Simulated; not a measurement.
# Y2CBr2: complex band structure, part 4 of 4

Aim: relax a made-up compound, Y2CBr2, and see how good a tunnel barrier it would be. It is built by putting Y for Lu, Br for Cl in the Lu2CCl2 structure of space group R-3m, with the volume rescaled by atomic radii. The parent structure comes from the Materials Project.

PBE DFT, plane waves, PAW files (the session's first sound run).

So far, gap on the k-mesh (eV): step 3 (the bulk crystal and its band edges, PBE) 0.893; step 6 (complex bands, plane (101), PBE) 0.893; step 7 (PBE JTH, cutoff 900 eV) 0.895.

The structure was built from a prototype and need not be the compound's stable phase.

### Step 8. Complex bands at another level, cutoff 900 eV

This step: PBE DFT, plane waves, JTH PAW files; complex bands by layer matching along the plane's normal.

The complex bands at that level, over its own gap, at (0, 0) and (-0.5, 0).

File input.yaml:

```yaml
crystal:
  lattice:
    - [3.769571615, 0.0, 0.0]
    - [1.884785807, 3.26454478, 0.0]
    - [1.884785807, 1.088181593, 10.714462864]
  atoms:
    - { symbol: "Y", position: [0.8747871352, 0.8747871352, 0.3756385944] }
    - { symbol: "Y", position: [0.1252128648, 0.1252128648, 0.6243614056] }
    - { symbol: C, position: [0.5, 0.5, 0.5] }
    - { symbol: Br, position: [0.2682446384, 0.2682446384, 0.1952660848] }
    - { symbol: Br, position: [0.7317553616, 0.7317553616, 0.8047339152] }
kpoints:
  mp_grid: { grid: [8, 8, 8] }
scf:
  occupations: { method: fixed }
hamiltonian:
  xc: pbe
  pseudopotentials: { kind: paw, source: jth }
output:
  eigenvalues: true
  transmission:
    leads: [[0, 0]]
    kpoints: [[0.0, 0.0], [-0.5, 0.0]]
    e_range: [-1.0, 1.89]
    de: 0.05
```

Launch:

```
> dft run input.yaml --threads 2 --pin off --max-ram 4096MiB --backend cpu --events-out ev --progress --plain --runs-dir out
```

Numbers of over 12 decimals in the logs are rounded to 6 here.

The log of the run:

```text
[...]
Crystal: 5 atoms, lattice volume = 131.851 Å³
Basis set: ecut = 900 eV, 8087 PW (Γ)
Bands: 25, of which v1, the nominal top of the filled ones, is band 20 counted from 1 (19 counted from 0)
Symmetry: 12 space group operations
[...]
k-points: 65 of 512
[...]
SCF iter   1: F=—  HF=-13522.429831 eV  |F-HF|=—  |Δ(HF+E_count)|=         —  Δρ=1.19e-1  dr2=1.62e2  ethr=3.10e-3  ⟨swp⟩=6.5  Hψ=8317  notcnv=0  defer=170
[...]
SCF iter  10: F=-13508.673022 eV  HF=-13508.673022 eV  |F-HF|=5.10e-8  |Δ(HF+E_count)|=   2.97e-7  Δρ=6.53e-6  dr2=5.61e-8  ethr=2.50e-10  ⟨swp⟩=13.9  Hψ=11136  notcnv=0
SCF 1 converged in 10 iterations: F = -13508.673022 eV  dr2 = 5.61e-8
[...]
transmission: 22 of 44 steps passed
transmission: 44 of 44 steps passed
SCF converged after 10 iterations
Free energy (F): -13508.673022 eV
[...]
Internal energy: -13508.673022 eV  (E = F + TS)
E sigma→0 (E₀):  -13508.673022 eV
Fermi energy:    5.898094 eV
[...]
--- Band table (eV; the first three rows and the last of 65) ---
  k-point 0: bands = [... 16 lower, 4.1286, 5.1506, 5.8981, 5.8981, 8.7610, 8.7610, 8.9936, 9.8222, ... 1 higher]
  k-point 1: bands = [... 16 lower, 4.1302, 5.1195, 5.8975, 5.8975, 8.7609, 8.7609, 9.0074, 9.8065, ... 1 higher]
  k-point 2: bands = [... 16 lower, 4.1341, 5.0433, 5.8960, 5.8960, 8.7605, 8.7605, 9.0364, 9.7987, ... 1 higher]
  k-point 64: bands = [... 16 lower, 2.9751, 4.8164, 5.1362, 5.6891, 8.4391, 9.5265, 9.8734, 10.6703, ... 1 higher]
--- Transmission ---
  basis      : 235 plane waves across, 22 finite elements along
  points     : 2, as listed
[...]
crystal 0  : Br2Y2C1, at the sites [0, 0], period 10.7145 Å: whole cells are its period
[...]
channels       : 0.000000e0 a spin
[...]
slowest decay  : 0.2873 /Å at (0.0000, 0.0000)
```

The job ended after 73 s (2 threads of Arm Neoverse V2, shared host; peak memory 1.2 GiB).

This step gave:

```
level to which the leads are filled                       : 0.4474 eV from the Fermi level
decay constant at the filling level, zone centre          : 0.2873 Å⁻¹
decay constant at the filling level, slowest listed point : 0.2873 Å⁻¹
```

K parallel (0, 0); values up to 1.5 1/Å, a degenerate pair printed once or twice; energies at which all values exceed this have no row. Table of Im kz of the slowest decaying states by energy, zero at the highest filled level on the SCF mesh:

```
energy (eV)  decay 1 (Å⁻¹)  decay 2 (Å⁻¹)  decay 3 (Å⁻¹)  decay 4 (Å⁻¹)
      -1.00         0.0701          0.574           1.20           1.23
      -0.85          0.577           1.19           1.21           1.28
      -0.70         0.0855          0.574           1.18           1.20
      -0.55          0.161          0.563           1.16           1.18
      -0.45          0.189          0.550           1.15           1.17
      -0.30          0.218          0.519           1.14           1.16
      -0.15          0.240          0.459           1.13           1.14
       0.00         0.0196          0.257           1.11           1.13
       0.15          0.269          0.467           1.10           1.11
       0.30          0.279          0.532           1.09           1.09
       0.40          0.285          0.559           1.08           1.08
       0.55          0.291          0.588           1.06           1.06
       0.70          0.296          0.609           1.05           1.05
       0.85          0.299          0.624           1.03           1.04
       1.00          0.301          0.636           1.01           1.02
       1.15          0.302          0.644          0.987           1.01
       1.30          0.301          0.651          0.966          0.993
       1.40          0.300          0.654          0.951          0.984
       1.55          0.298          0.657          0.928          0.971
       1.70          0.294          0.659          0.903          0.960
       1.85          0.289          0.660          0.876          0.955
```

K parallel (-0.5, 0); values up to 1.5 1/Å, a degenerate pair printed once or twice; energies at which all values exceed this have no row. The Im kz of the slowest decaying states by energy, zero at the highest filled level on the SCF mesh:

```
energy (eV)  decay 1 (Å⁻¹)  decay 2 (Å⁻¹)  decay 3 (Å⁻¹)  decay 4 (Å⁻¹)
      -1.00          0.299          0.595          0.679           1.02
      -0.85          0.346          0.590          0.677          0.964
      -0.70          0.382          0.580          0.675          0.901
      -0.55          0.420          0.562          0.674          0.814
      -0.45          0.472          0.545          0.677          0.710
      -0.30          0.337          0.505          0.619          0.727
      -0.15          0.346          0.422          0.645          0.784
       0.00          0.365          0.379          0.644          0.803
       0.15          0.389          0.493          0.640          0.808
       0.30          0.389          0.545          0.634          0.805
       0.40          0.385          0.568          0.630          0.801
       0.55          0.370          0.594          0.623          0.790
       0.70          0.336          0.613          0.615          0.776
       0.85          0.229          0.606          0.628          0.760
       1.00          0.307          0.594          0.640          0.739
       1.15          0.424          0.575          0.648          0.716
       1.30          0.528          0.655          0.688              -
       1.40          0.543          0.659          0.666              -
       1.55          0.562          0.633          0.663              -
       1.70          0.575          0.608          0.666           1.50
       1.85          0.580          0.589          0.667           1.49
```

At the listed wavevectors the last open channel is at -0.75 eV and the next at +0.90 eV on the grid, wider than the gap, since narrow bands can fall between grid energies. At +0.45 eV, the grid energy nearest the filling level (the middle of the gap on the SCF mesh), the slowest state at the listed wavevectors decays with κ = 0.287 Å⁻¹, its amplitude falling by e over 3.5 Å; the first such run, plane (001), gave 0.287 Å⁻¹ over as many of its listed wavevectors.

### Step 9. A repeat with changed settings

This step: PBE DFT, plane waves, PAW files; complex bands by layer matching along the plane's normal; changed: kpoints.mp_grid.grid = [3, 3, 3].

This run repeats an earlier one, its twin (the complex run, plane (001)), with one setting changed (kpoints.mp_grid.grid; files written aside). It is meant to test whether the SCF mesh is converged. Where the input is shown as a difference, that is against the step before, not the twin.

Changes to input.yaml since step 8:

```diff
@@ -12,3 +12,3 @@
 kpoints:
-  mp_grid: { grid: [8, 8, 8] }
+  mp_grid: { grid: [3, 3, 3] }
 scf:
@@ -17,3 +17,2 @@
   xc: pbe
-  pseudopotentials: { kind: paw, source: jth }
 output:
@@ -22,3 +21,3 @@
     leads: [[0, 0]]
-    kpoints: [[0.0, 0.0], [-0.5, 0.0]]
+    kpoints: [[0.0, 0.0], [-0.5, 0.0], [0.5, 0.0]]
     e_range: [-1.0, 1.89]
```

The log of the run:

```text
[...]
Crystal: 5 atoms, lattice volume = 131.851 Å³
Basis set: ecut = 420 eV, 2567 PW (Γ)
Bands: 25, of which v1, the nominal top of the filled ones, is band 20 counted from 1 (19 counted from 0)
Symmetry: 12 space group operations
[...]
k-points: 6 of 27
[...]
SCF iter   1: F=—  HF=-13521.113684 eV  |F-HF|=—  |Δ(HF+E_count)|=         —  Δρ=2.89e-3  dr2=2.84e-2  ethr=1.77e-3  ⟨swp⟩=5.3  Hψ=646  notcnv=0  defer=13
[...]
SCF iter   7: F=-13521.109285 eV  HF=-13521.109285 eV  |F-HF|=1.66e-8  |Δ(HF+E_count)|=   4.14e-7  Δρ=3.55e-6  dr2=2.85e-8  ethr=2.50e-10  ⟨swp⟩=11.0  Hψ=645  notcnv=0
SCF 1 converged in 7 iterations: F = -13521.109285 eV  dr2 = 2.85e-8
[...]
transmission: 18 of 54 steps passed
transmission: 36 of 54 steps passed
transmission: 54 of 54 steps passed
SCF converged after 7 iterations
Free energy (F): -13521.109285 eV
[...]
Internal energy: -13521.109285 eV  (E = F + TS)
E sigma→0 (E₀):  -13521.109285 eV
Fermi energy:    5.928462 eV
[...]
--- Band table (eV; the first three rows and the last of 6) ---
  k-point 0: bands = [... 16 lower, 4.1557, 5.1718, 5.9285, 5.9285, 8.7403, 8.7403, 8.9722, 9.8250, ... 1 higher]
  k-point 1: bands = [... 16 lower, 4.1638, 5.0071, 5.9252, 5.9252, 8.7396, 8.7396, 9.0321, 9.8018, ... 1 higher]
  k-point 2: bands = [... 16 lower, 3.7655, 4.9533, 5.4187, 5.8309, 7.1369, 9.7690, 10.2059, 10.2797, ... 1 higher]
  k-point 5: bands = [... 16 lower, 2.9984, 4.9684, 4.9747, 5.7237, 9.0876, 9.3372, 9.3440, 10.7294, ... 1 higher]
--- Transmission ---
  basis      : 109 plane waves across, 18 finite elements along
  points     : 3, as listed
[...]
crystal 0  : Br2Y2C1, at the sites [0, 0], period 10.7145 Å: whole cells are its period
[...]
channels       : 0.000000e0 a spin
[...]
slowest decay  : 0.2924 /Å at (0.0000, 0.0000)
```

It took 19 s on 2 threads; peak memory 0.4 GiB; 23 s of CPU time.

Residual by cycle:

cycle, log10 residual and a bar from the least value:
```
        1       -1.5 ##############################
        2       -2.4 ##########################
        3       -3.1 ######################
        4       -3.9 ##################
        5       -5.3 ###########
        6       -6.3 ######
        7       -7.5
```

The run finished with changed settings (kpoints.mp_grid.grid = [3, 3, 3]); it serves as a test.

The two runs compared:

```
                                                       quantity   this run  sound run  difference
                                               free energy (eV)  -13521.11  -13521.30       0.190
                                              Fermi energy (eV)     5.9285     5.8910      0.0375
                                         gap on the k-mesh (eV)     1.1939    0.89317       0.301
  level to which the leads are filled (eV from the Fermi level)    0.59695    0.44659       0.150
         decay constant at the filling level, zone centre (Å⁻¹)    0.29239     0.2873     0.00509
decay constant at the filling level, slowest listed point (Å⁻¹)     0.2924     0.2873     0.00510
```

The two runs differ clearly in the level to which the leads are filled: 0.597 eV from the Fermi level against 0.447 eV from the Fermi level.

### Step 10. What came out

```json
{
 "band gap": "0.893 eV",
 "least decay constant at mid-gap, normal to (001)": "0.287 Å⁻¹",
 "least decay constant at mid-gap, normal to (101)": "0.135 Å⁻¹",
 "least decay constant on a mesh, normal to (001)": "0.287 Å⁻¹",
 "least decay constant, JTH files": "0.287 Å⁻¹"
}
```

With PBE, the slowest decay at the wavevectors tried is κ = 0.135 Å⁻¹, normal to (101). Through such a film the transmission near mid-gap falls as exp(−2κd), a factor of ten every 8.5 Å. The decay depends on direction: 2.1 times faster normal to (001). A free electron under a barrier of half the gap would need a mass of 0.16 mₑ to decay at this rate. The slowest decay isn't at the zone centre. With JTH files the gap goes from 0.893 to 0.895 eV and the decay constant, over the first 2 listed wavevectors, from 0.287 to 0.287 Å⁻¹. The compound is made up by substitution; its stability against other phases and against distortions of the cell's symmetry was not tested. A semilocal functional narrows gaps, so real decay constants are likely larger.

[Logs are printed without paths, hosts, clocks, repeated set-up lines and the standing remarks that a program may print on its own settings, such as how far it seeks lower states.]

[Hosts, paths, dates, database ids (printed as entryN), source tags and the programs' standing remarks are cut or masked in the printed files.]

[New means built here by substitution; the compound itself may be known and measured.]
